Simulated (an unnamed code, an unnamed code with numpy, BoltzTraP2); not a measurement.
# BaCaTe2 (invented, alpha-NaFeO2 type): band edges, effective masses and transport, part 2 of 2

Aim: where do the bands of BaCaTe2 (invented, alpha-NaFeO2 type) have their extrema, how heavy are electrons and holes, and what Seebeck coefficient follows?

unnamed code; DFT PBEsol, scalar-relativistic, plane waves, PAW.

So far, gap on the ground-state mesh (eV): step 2 (a first look on a coarse mesh) 1.60; step 3 (rough relaxation) 1.28; step 4 (relaxing the structure) 1.31; step 5 (tight relaxation) 1.32.

## Step 8: Transport from the interpolated bands

The bands are interpolated by star functions and summed on a fine mesh. With rigid bands and one relaxation time τ, the Seebeck coefficient is free of τ and the conductivities scale with it.

This step: DFT PBEsol, scalar-relativistic, plane waves, PAW (unnamed code with numpy post-processing).

This step gave:

- hole density-of-states mass at 300 K: 0.481 m_e, all valleys
- electron density-of-states mass at 300 K: 0.939 m_e, all valleys; rough where light
- gap used: 1.285 eV

Rigid bands, constant relaxation time; rows that the mesh does not resolve are left out; y agrees with x. Transport, by row, the first 40 of 48 rows:

| T (K) | doping (cm^-3, + holes) | mu - E_VBM (eV) | S x (uV/K) | S z (uV/K) | sigma/tau x (1/(Ω m s)) | sigma/tau z (1/(Ω m s)) | kappa_e/tau x (W/(m K s)) | kappa_e/tau z (W/(m K s)) | S² sigma/tau x (W/(m K² s)) | S² sigma/tau z (W/(m K² s)) | R_H, B along z (cm³/C) | Lorenz number (1e-8 V²/K²) | conductivity mass (m_e) | minority/majority carriers | mean S with tau ~ 1/DOS (uV/K) |
| --- | --- | --- | --- | --- | --- | --- | --- | --- | --- | --- | --- | --- | --- | --- | --- |
| 300 | -1.00e21 | 1.644 | -28.8 | -28.7 | 6.54e19 | 6.66e19 | 4.69e14 | 4.79e14 | 5.42e10 | 5.49e10 | -0.00549 | 2.39 | 0.428 | 2.00e-30 | -14.5 |
| 300 | -3.00e20 | 1.451 | -62.8 | -61.8 | 2.13e19 | 2.23e19 | 1.47e14 | 1.52e14 | 8.42e10 | 8.50e10 | -0.0183 | 2.29 | 0.391 | 1.20e-26 | -39.1 |
| 300 | -1.00e20 | 1.361 | -116 | -115.9 | 7.44e18 | 7.82e18 | 4.70e13 | 4.90e13 | 1.00e11 | 1.05e11 | -0.0549 | 2.1 | 0.373 | 1.20e-24 | -81.6 |
| 300 | -3.00e19 | 1.304 | -198.7 | -199.4 | 2.29e18 | 2.40e18 | 1.34e13 | 1.39e13 | 9.05e10 | 9.54e10 | -0.183 | 1.94 | 0.363 | 3.50e-23 | -156.7 |
| 300 | -1.00e19 | 1.268 | -286.4 | -287.5 | 7.72e17 | 8.05e17 | 4.34e12 | 4.51e12 | 6.33e10 | 6.65e10 | -0.546 | 1.87 | 0.36 | 4.20e-22 | -241.2 |
| 300 | -3.00e18 | 1.234 | -387.7 | -388.9 | 2.32e17 | 2.42e17 | 1.29e12 | 1.34e12 | 3.49e10 | 3.66e10 | -1.82 | 1.85 | 0.359 | 5.20e-21 | -341.1 |
| 300 | -1.00e18 | 1.205 | -481.6 | -482.8 | 7.75e16 | 8.07e16 | 4.28e11 | 4.45e11 | 1.80e10 | 1.88e10 | -5.45 | 1.84 | 0.359 | 4.80e-20 | -434.6 |
| 300 | -1.00e17 | 1.145 | -679.7 | -681 | 7.75e15 | 8.07e15 | 4.28e10 | 4.44e10 | 3.58e9 | 3.74e9 | -54.5 | 1.84 | 0.358 | 4.90e-18 | -632.5 |
| 300 | 1.00e17 | 0.1144 | 645.1 | 594.2 | 4.46e15 | 7.97e15 | 3.69e10 | 4.93e10 | 1.86e9 | 2.82e9 | 65.6 | 2.43 | 0.5 | 4.90e-18 | 518.4 |
| 300 | 1.00e18 | 0.0541 | 448.7 | 397.6 | 4.46e16 | 7.88e16 | 3.68e11 | 4.91e11 | 8.97e9 | 1.25e10 | 6.57 | 2.44 | 0.503 | 4.70e-20 | 321.9 |
| 300 | 3.00e18 | 0.0242 | 358.4 | 307 | 1.33e17 | 2.31e17 | 1.10e12 | 1.47e12 | 1.71e10 | 2.17e10 | 2.2 | 2.45 | 0.51 | 5.00e-21 | 231.3 |
| 300 | 1.00e19 | -0.0119 | 267.9 | 216.3 | 4.41e17 | 7.12e17 | 3.58e12 | 4.77e12 | 3.16e10 | 3.33e10 | 0.665 | 2.5 | 0.53 | 3.70e-22 | 140.5 |
| 300 | 3.00e19 | -0.0516 | 199.2 | 152.6 | 1.32e18 | 1.82e18 | 1.02e13 | 1.33e13 | 5.23e10 | 4.23e10 | 0.228 | 2.52 | 0.57 | 2.70e-23 | 75.4 |
| 300 | 1.00e20 | -0.1078 | 135.7 | 112.5 | 4.44e18 | 4.72e18 | 3.04e13 | 3.55e13 | 8.17e10 | 5.97e10 | 0.0747 | 2.36 | 0.622 | 9.00e-25 | 45 |
| 300 | 3.00e20 | -0.1811 | 81.2 | 78.8 | 1.29e19 | 1.22e19 | 8.66e13 | 8.54e13 | 8.52e10 | 7.60e10 | 0.0273 | 2.26 | 0.666 | 1.80e-26 | 39 |
| 300 | 1.00e21 | -0.3162 | 40.3 | 42.6 | 3.71e19 | 3.55e19 | 2.62e14 | 2.54e14 | 6.03e10 | 6.45e10 | 0.00817 | 2.37 | 0.771 | 2.90e-29 | 12.6 |
| 600 | -1.00e21 | 1.637 | -57.5 | -57 | 6.46e19 | 6.59e19 | 8.86e14 | 9.04e14 | 2.14e11 | 2.14e11 | -0.0055 | 2.29 | 0.433 | 7.00e-16 | -31 |
| 600 | -3.00e20 | 1.437 | -115.6 | -114 | 2.10e19 | 2.18e19 | 2.63e14 | 2.71e14 | 2.80e11 | 2.83e11 | -0.0183 | 2.08 | 0.398 | 1.10e-13 | -78.8 |
| 600 | -1.00e20 | 1.333 | -189.8 | -188.7 | 7.23e18 | 7.55e18 | 8.47e13 | 8.73e13 | 2.60e11 | 2.69e11 | -0.055 | 1.94 | 0.384 | 2.50e-12 | -145.7 |
| 600 | -3.00e19 | 1.252 | -284.9 | -284.1 | 2.20e18 | 2.30e18 | 2.48e13 | 2.56e13 | 1.79e11 | 1.86e11 | -0.183 | 1.87 | 0.378 | 4.00e-11 | -237.1 |
| 600 | -1.00e19 | 1.19 | -376.9 | -376.3 | 7.37e17 | 7.70e17 | 8.21e12 | 8.46e12 | 1.05e11 | 1.09e11 | -0.549 | 1.85 | 0.377 | 4.00e-10 | -327.9 |
| 600 | -3.00e18 | 1.126 | -479.7 | -479.2 | 2.22e17 | 2.32e17 | 2.46e12 | 2.53e12 | 5.10e10 | 5.32e10 | -1.83 | 1.84 | 0.376 | 4.60e-9 | -430.2 |
| 600 | -1.00e18 | 1.069 | -574.1 | -573.6 | 7.39e16 | 7.72e16 | 8.18e11 | 8.42e11 | 2.44e10 | 2.54e10 | -5.49 | 1.84 | 0.376 | 4.20e-8 | -524.5 |
| 600 | -1.00e17 | 0.9496 | -772.4 | -771.9 | 7.39e15 | 7.72e15 | 8.18e10 | 8.43e10 | 4.41e9 | 4.60e9 | -54.9 | 1.84 | 0.376 | 4.20e-6 | -722.7 |
| 600 | 1.00e17 | 0.3093 | 792.1 | 754.8 | 4.29e15 | 5.16e15 | 5.75e10 | 7.33e10 | 2.69e9 | 2.94e9 | 74.7 | 2.28 | 0.615 | 4.20e-6 | 651.9 |
| 600 | 1.00e18 | 0.19 | 594 | 557 | 4.29e16 | 5.15e16 | 5.73e11 | 7.30e11 | 1.51e10 | 1.60e10 | 7.47 | 2.28 | 0.616 | 4.20e-8 | 454.1 |
| 600 | 3.00e18 | 0.1327 | 500 | 463.5 | 1.29e17 | 1.54e17 | 1.71e12 | 2.18e12 | 3.21e10 | 3.30e10 | 2.49 | 2.27 | 0.617 | 4.60e-9 | 360.8 |
| 600 | 1.00e19 | 0.0686 | 398.5 | 363.9 | 4.28e17 | 5.02e17 | 5.66e12 | 7.13e12 | 6.80e10 | 6.66e10 | 0.752 | 2.26 | 0.622 | 4.00e-10 | 261.8 |
| 600 | 3.00e19 | 0.0068 | 309.2 | 279.7 | 1.28e18 | 1.44e18 | 1.66e13 | 2.04e13 | 1.22e11 | 1.13e11 | 0.254 | 2.23 | 0.634 | 4.00e-11 | 179.4 |
| 600 | 1.00e20 | -0.0699 | 218.2 | 201.1 | 4.22e18 | 4.37e18 | 5.26e13 | 6.07e13 | 2.01e11 | 1.77e11 | 0.0784 | 2.16 | 0.66 | 2.70e-12 | 110 |
| 600 | 3.00e20 | -0.1589 | 143.9 | 140.8 | 1.22e19 | 1.18e19 | 1.51e14 | 1.58e14 | 2.53e11 | 2.33e11 | 0.0272 | 2.12 | 0.701 | 1.60e-13 | 70.5 |
| 600 | 1.00e21 | -0.3018 | 80.6 | 84.9 | 3.54e19 | 3.44e19 | 4.71e14 | 4.72e14 | 2.30e11 | 2.48e11 | 0.0083 | 2.24 | 0.803 | 3.10e-15 | 28.4 |
| 900 | -1.00e21 | 1.626 | -84.8 | -83.5 | 6.35e19 | 6.48e19 | 1.25e15 | 1.26e15 | 4.57e11 | 4.51e11 | -0.0055 | 2.18 | 0.441 | 8.10e-11 | -48.9 |
| 900 | -3.00e20 | 1.413 | -156.4 | -154.6 | 2.05e19 | 2.12e19 | 3.66e14 | 3.74e14 | 5.01e11 | 5.06e11 | -0.0184 | 1.98 | 0.408 | 4.20e-9 | -112.5 |
| 900 | -1.00e20 | 1.289 | -238.8 | -237.1 | 7.01e18 | 7.28e18 | 1.19e14 | 1.22e14 | 4.00e11 | 4.10e11 | -0.0551 | 1.88 | 0.397 | 6.20e-8 | -190.3 |
| 900 | -3.00e19 | 1.181 | -337.7 | -336.2 | 2.13e18 | 2.21e18 | 3.54e13 | 3.62e13 | 2.42e11 | 2.50e11 | -0.184 | 1.84 | 0.392 | 8.30e-7 | -287.1 |
| 900 | -1.00e19 | 1.092 | -430.9 | -429.5 | 7.11e17 | 7.40e17 | 1.17e13 | 1.20e13 | 1.32e11 | 1.36e11 | -0.551 | 1.83 | 0.391 | 7.90e-6 | -379.7 |
| 900 | -3.00e18 | 0.997 | -534 | -532.6 | 2.14e17 | 2.22e17 | 3.55e12 | 3.64e12 | 6.09e10 | 6.30e10 | -1.84 | 1.84 | 0.391 | 8.90e-5 | -482.6 |
| 900 | -1.00e18 | 0.9114 | -627.7 | -626.3 | 7.13e16 | 7.42e16 | 1.28e12 | 1.31e12 | 2.81e10 | 2.91e10 | -5.5 | 1.98 | 0.39 | 8.10e-4 | -576.3 |
| 900 | -1.00e17 | 0.7382 | -749.2 | -747.1 | 7.96e15 | 8.28e15 | 1.07e12 | 1.11e12 | 4.47e9 | 4.62e9 | -46 | 15 | - | 0.07 | -702.6 |

Mean of the diagonal. Seebeck coefficient against p-type doping:

| p-type doping (cm^-3) | 300 K (μV/K) | 600 K (μV/K) | 900 K (μV/K) |
| --- | --- | --- | --- |
| 1.0e17 | 628 | 780 | 640 |
| 1.0e18 | 432 | 582 | 656 |
| 3.0e18 | 341 | 488 | 564 |
| 1.0e19 | 251 | 387 | 462 |
| 3.0e19 | 184 | 299 | 369 |
| 1.0e20 | 128 | 212 | 273 |
| 3.0e20 | 80.4 | 143 | 193 |
| 1.0e21 | 41.1 | 82.1 | 120 |

The density of states by energy, zero at the valence-band maximum; read off at these points:

| energy (eV) | density of states (states/eV/cell) |
| --- | --- |
| -1.50 | 4.28 |
| -1.40 | 5.47 |
| -1.30 | 7.98 |
| -1.24 | 11.1 |
| -1.20 | 9.03 |
| -1.10 | 7.00 |
| -1.00 | 8.36 |
| -0.94 | 9.86 |
| -0.90 | 9.50 |
| -0.80 | 7.60 |
| -0.70 | 6.12 |
| -0.60 | 3.33 |
| -0.50 | 2.05 |
| -0.40 | 1.37 |
| -0.30 | 0.937 |
| -0.20 | 0.583 |
| -0.10 | 0.22 |
| 0.00 | 0.006 |
| 0.10 | 0 |
| 0.20 | 0 |
| 0.30 | 0 |
| 0.40 | 0 |
| 0.50 | 0 |
| 0.60 | 0 |
| 0.70 | 0 |
| 0.80 | 0 |
| 0.90 | 0 |
| 1.00 | 0 |
| 1.10 | 0 |
| 1.20 | 0 |
| 1.30 | 0.105 |
| 1.40 | 0.325 |
| 1.50 | 0.48 |
| 1.60 | 0.598 |
| 1.70 | 0.710 |
| 1.80 | 0.858 |
| 1.90 | 0.983 |
| 2.00 | 1.09 |
| 2.10 | 1.21 |
| 2.20 | 1.37 |
| 2.30 | 1.63 |
| 2.40 | 1.75 |
| 2.50 | 1.86 |
| 2.60 | 2.06 |
| 2.70 | 2.30 |

The hot, lightly doped rows show conduction by both carriers. Its onset is set by the gap, which a semilocal level does not get right.

Settings: bands on 18×18×18 points, 3245 star functions (5 a point), sums on 120×120×120; no shift of the gap.

The thermal density-of-states mass of electrons, 0.94 mₑ, agrees with 0.92 mₑ from the curvature and the valley count.

## Step 9: The same bands in BoltzTraP2

A public code on the same bands checks the own sums.

This step: DFT PBEsol, scalar-relativistic, plane waves, PAW; rigid bands, constant relaxation time (BoltzTraP2 26.3.1).

Launch:

```console
$ btp2 -vv -n 2 interpolate -m 8 -e -0.1 -E 0.1 boltztrap.boltztrap
$ btp2 -vv -n 2 integrate interpolation.bt2 250:800:250
```

The job ended after 7.5 s (2 threads of Arm Neoverse V2, shared host; peak memory 1.4 GiB; 9.9 s of CPU time).

Resolved: 1.6 or more steps of the interpolation mesh to the thermal or Fermi wavevector, and some 400 points in the thermal shell; interpolated between the rows of .condtens and .halltens to the stated doping; y agrees with x. Transport, by row:

| T (K) | doping (cm^-3, + holes) | mu - E_VBM (eV) | S x (uV/K) | S z (uV/K) | sigma/tau x (1/(Ω m s)) | sigma/tau z (1/(Ω m s)) | kappa_e/tau x (W/(m K s)) | kappa_e/tau z (W/(m K s)) | R_H xyz, B along z (cm³/C) | resolved by the mesh |
| --- | --- | --- | --- | --- | --- | --- | --- | --- | --- | --- |
| 250 | -1.00e21 | 1.645 | -23.9 | -23.5 | 6.55e19 | 6.65e19 | 3.93e14 | 4.04e14 | -0.00549 | yes |
| 250 | -3.00e20 | 1.452 | -53.7 | -52.7 | 2.15e19 | 2.24e19 | 1.24e14 | 1.29e14 | -0.0182 | yes |
| 250 | -1.00e20 | 1.364 | -100.5 | -100 | 7.50e18 | 7.91e18 | 4.02e13 | 4.22e13 | -0.0548 | yes |
| 250 | -3.00e19 | 1.31 | -179 | -177.7 | 2.29e18 | 2.44e18 | 1.13e13 | 1.20e13 | -0.185 | no |
| 250 | -1.00e19 | 1.278 | -264.4 | -263.1 | 7.68e17 | 8.20e17 | 3.68e12 | 3.90e12 | -0.557 | yes |
| 250 | -1.00e18 | 1.224 | -458.1 | -456.6 | 7.72e16 | 8.26e16 | 3.62e11 | 3.85e11 | -5.56 | yes |
| 250 | 1.00e18 | 0.0372 | 406.4 | 360 | 4.41e16 | 8.72e16 | 3.04e11 | 4.28e11 | 6.52 | yes |
| 250 | 1.00e19 | -0.0209 | 232.6 | 183.3 | 4.35e17 | 7.64e17 | 3.01e12 | 4.18e12 | 0.656 | yes |
| 250 | 3.00e19 | -0.0582 | 172.6 | 126.9 | 1.30e18 | 1.89e18 | 8.70e12 | 1.15e13 | 0.225 | yes |
| 250 | 1.00e20 | -0.1122 | 118.7 | 95.2 | 4.47e18 | 4.75e18 | 2.59e13 | 3.01e13 | 0.0738 | yes |
| 250 | 3.00e20 | -0.1832 | 68.2 | 66.8 | 1.31e19 | 1.22e19 | 7.39e13 | 7.20e13 | 0.0273 | yes |
| 250 | 1.00e21 | -0.3175 | 33.6 | 34.9 | 3.72e19 | 3.58e19 | 2.21e14 | 2.13e14 | 0.0081 | yes |
| 500 | -1.00e21 | 1.64 | -48 | -47.6 | 6.48e19 | 6.62e19 | 7.53e14 | 7.71e14 | -0.0055 | yes |
| 500 | -3.00e20 | 1.443 | -99.6 | -98.1 | 2.12e19 | 2.20e19 | 2.26e14 | 2.34e14 | -0.0183 | yes |
| 500 | -1.00e20 | 1.344 | -169.4 | -167.8 | 7.31e18 | 7.67e18 | 7.24e13 | 7.53e13 | -0.0549 | yes |
| 500 | -3.00e19 | 1.273 | -262.4 | -260.8 | 2.23e18 | 2.35e18 | 2.11e13 | 2.20e13 | -0.184 | yes |
| 500 | -1.00e19 | 1.219 | -353.7 | -352 | 7.46e17 | 7.87e17 | 6.94e12 | 7.25e12 | -0.552 | yes |
| 500 | -1.00e18 | 1.117 | -550.5 | -548.8 | 7.47e16 | 7.89e16 | 6.90e11 | 7.21e11 | -5.52 | yes |
| 500 | 1.00e18 | 0.1402 | 560.2 | 513.4 | 4.34e16 | 5.69e16 | 5.19e11 | 6.78e11 | 7.26 | yes |
| 500 | 1.00e19 | 0.0378 | 366.7 | 323.4 | 4.34e17 | 5.48e17 | 5.09e12 | 6.58e12 | 0.732 | yes |
| 500 | 3.00e19 | -0.0159 | 280.6 | 244.1 | 1.30e18 | 1.54e18 | 1.47e13 | 1.86e13 | 0.248 | yes |
| 500 | 1.00e20 | -0.085 | 194.8 | 174.7 | 4.31e18 | 4.50e18 | 4.59e13 | 5.34e13 | 0.0774 | yes |
| 500 | 3.00e20 | -0.1681 | 124.7 | 121.7 | 1.25e19 | 1.20e19 | 1.31e14 | 1.35e14 | 0.0272 | yes |
| 500 | 1.00e21 | -0.3078 | 67.2 | 70.8 | 3.60e19 | 3.48e19 | 4.08e14 | 4.04e14 | 0.00823 | yes |
| 750 | -1.00e21 | 1.632 | -71.4 | -70.5 | 6.40e19 | 6.54e19 | 1.07e15 | 1.09e15 | -0.0055 | yes |
| 750 | -3.00e20 | 1.427 | -137.2 | -135.6 | 2.08e19 | 2.15e19 | 3.15e14 | 3.24e14 | -0.0183 | yes |
| 750 | -1.00e20 | 1.313 | -216.6 | -214.8 | 7.13e18 | 7.43e18 | 1.02e14 | 1.05e14 | -0.055 | yes |
| 750 | -3.00e19 | 1.219 | -314.2 | -312.3 | 2.16e18 | 2.26e18 | 3.01e13 | 3.11e13 | -0.183 | yes |
| 750 | -1.00e19 | 1.143 | -407.1 | -405.1 | 7.24e17 | 7.58e17 | 9.98e12 | 1.03e13 | -0.551 | yes |
| 750 | -1.00e18 | 0.9925 | -604.6 | -602.7 | 7.25e16 | 7.59e16 | 9.94e11 | 1.03e12 | -5.51 | yes |
| 750 | 1.00e18 | 0.2714 | 633.4 | 607.9 | 4.14e16 | 4.58e16 | 6.44e11 | 7.94e11 | 7.77 | yes |
| 750 | 1.00e19 | 0.1208 | 436.5 | 412.7 | 4.13e17 | 4.52e17 | 6.39e12 | 7.81e12 | 0.78 | yes |
| 750 | 3.00e19 | 0.0461 | 344.8 | 324.2 | 1.24e18 | 1.32e18 | 1.89e13 | 2.27e13 | 0.262 | yes |
| 750 | 1.00e20 | -0.0433 | 249.1 | 236.7 | 4.07e18 | 4.15e18 | 6.12e13 | 7.00e13 | 0.08 | yes |
| 750 | 3.00e20 | -0.1416 | 169.7 | 167.7 | 1.17e19 | 1.14e19 | 1.77e14 | 1.88e14 | 0.0274 | yes |
| 750 | 1.00e21 | -0.2902 | 99.8 | 104.6 | 3.43e19 | 3.35e19 | 5.53e14 | 5.59e14 | 0.00839 | yes |

## Step 10: Transport again, with the gap or the interpolation changed

Another number of star functions tests whether the interpolation has settled.

This step: DFT PBEsol, scalar-relativistic, plane waves, PAW (unnamed code with numpy post-processing).

This step gave:

```
hole density-of-states mass at 300 K     : 0.484 m_e, all valleys
electron density-of-states mass at 300 K : 0.938 m_e, all valleys; rough where light
```

Mean of the diagonal. Seebeck coefficient against n-type doping:

| n-type doping (cm^-3) | 300 K (μV/K) | 600 K (μV/K) | 900 K (μV/K) |
| --- | --- | --- | --- |
| 1.0e17 | -677 | -771 | -748 |
| 1.0e18 | -479 | -573 | -627 |
| 3.0e18 | -385 | -479 | -533 |
| 1.0e19 | -284 | -376 | -430 |
| 3.0e19 | -197 | -284 | -337 |
| 1.0e20 | -116 | -189 | -238 |
| 3.0e20 | -63 | -115 | -156 |
| 1.0e21 | -28.6 | -57.2 | -84.4 |

Mean of the diagonal. Seebeck coefficient against p-type doping:

| p-type doping (cm^-3) | 300 K (μV/K) | 600 K (μV/K) | 900 K (μV/K) |
| --- | --- | --- | --- |
| 1.0e17 | 625 | 778 | 640 |
| 1.0e18 | 428 | 580 | 655 |
| 3.0e18 | 338 | 486 | 563 |
| 1.0e19 | 248 | 386 | 461 |
| 3.0e19 | 182 | 298 | 369 |
| 1.0e20 | 127 | 212 | 273 |
| 3.0e20 | 81 | 143 | 193 |
| 1.0e21 | 41 | 81.9 | 120 |

The hot, lightly doped rows show conduction by both carriers. Its onset is set by the gap, which a semilocal level does not get right.

Settings: bands on 18×18×18 points, 674 star functions (1 a point), sums on 70×70×70; no shift of the gap.

For p-type 1e18 cm⁻³ at 900 K the Seebeck coefficient goes from 656 to 655 µV/K.

## Step 11: Outcome

```yaml
gap: 1.285 eV, indirect
valence_band_maximum: Γ
conduction_band_minimum: F
electron_masses_m: 0.244, 0.262, 1.35
electron_valleys: 3
hole_masses_m: 0.18, 0.509, 0.509
seebeck_coefficient_at_300_k_n_type_1e19_cm_minus3_x_y_z: -286, -286, -288 µV/K
seebeck_coefficient_at_300_k_p_type_1e19_cm_minus3_x_y_z: 268, 268, 216 µV/K
```

BaCaTe2 (invented, alpha-NaFeO2 type) has an indirect gap of 1.29 eV at this level, from Γ to F, with conductivity masses of 0.35 mₑ (from the curvature) for electrons and 0.32 mₑ for holes. The conduction valley is strongly anisotropic: its heaviest mass is 5.5 times its lightest. At 1e20 cm⁻³ and 300 K the power factor over τ is larger for electrons, by a factor of 1.4; equal relaxation times are assumed, which favours heavy bands. Between 1e17 and 1e18 cm⁻³ the Seebeck coefficient of holes falls by 196 µV/K, the (k/e) ln 10 = 198 µV/K a decade of a non-degenerate gas. At 300 K and 1e18 cm⁻³ the holes give a Lorenz number of 2.44e-8 V²/K², against 1.86e-8 for one parabolic band: non-parabolic or further bands raise it, and so does an edge that the interpolation resolves poorly, so the value is rough. Semilocal functionals usually give gaps that are too small, and light masses that are too light along with them. Spin–orbit coupling is left out, which can shift and split bands of the heavier elements. The structure was built on a prototype and is not known to exist; its stability against other structures was not tested.

[Launcher and loader lines and one remark on files are left out of these logs.]

[Logs are printed without paths, hosts, clocks, repeated set-up lines and the standing remarks that a program may print on its own settings, such as how far it seeks lower states.]

[Hosts, paths, dates, database ids (printed as entryN), source tags and the programs' standing remarks are cut or masked in the printed files.]
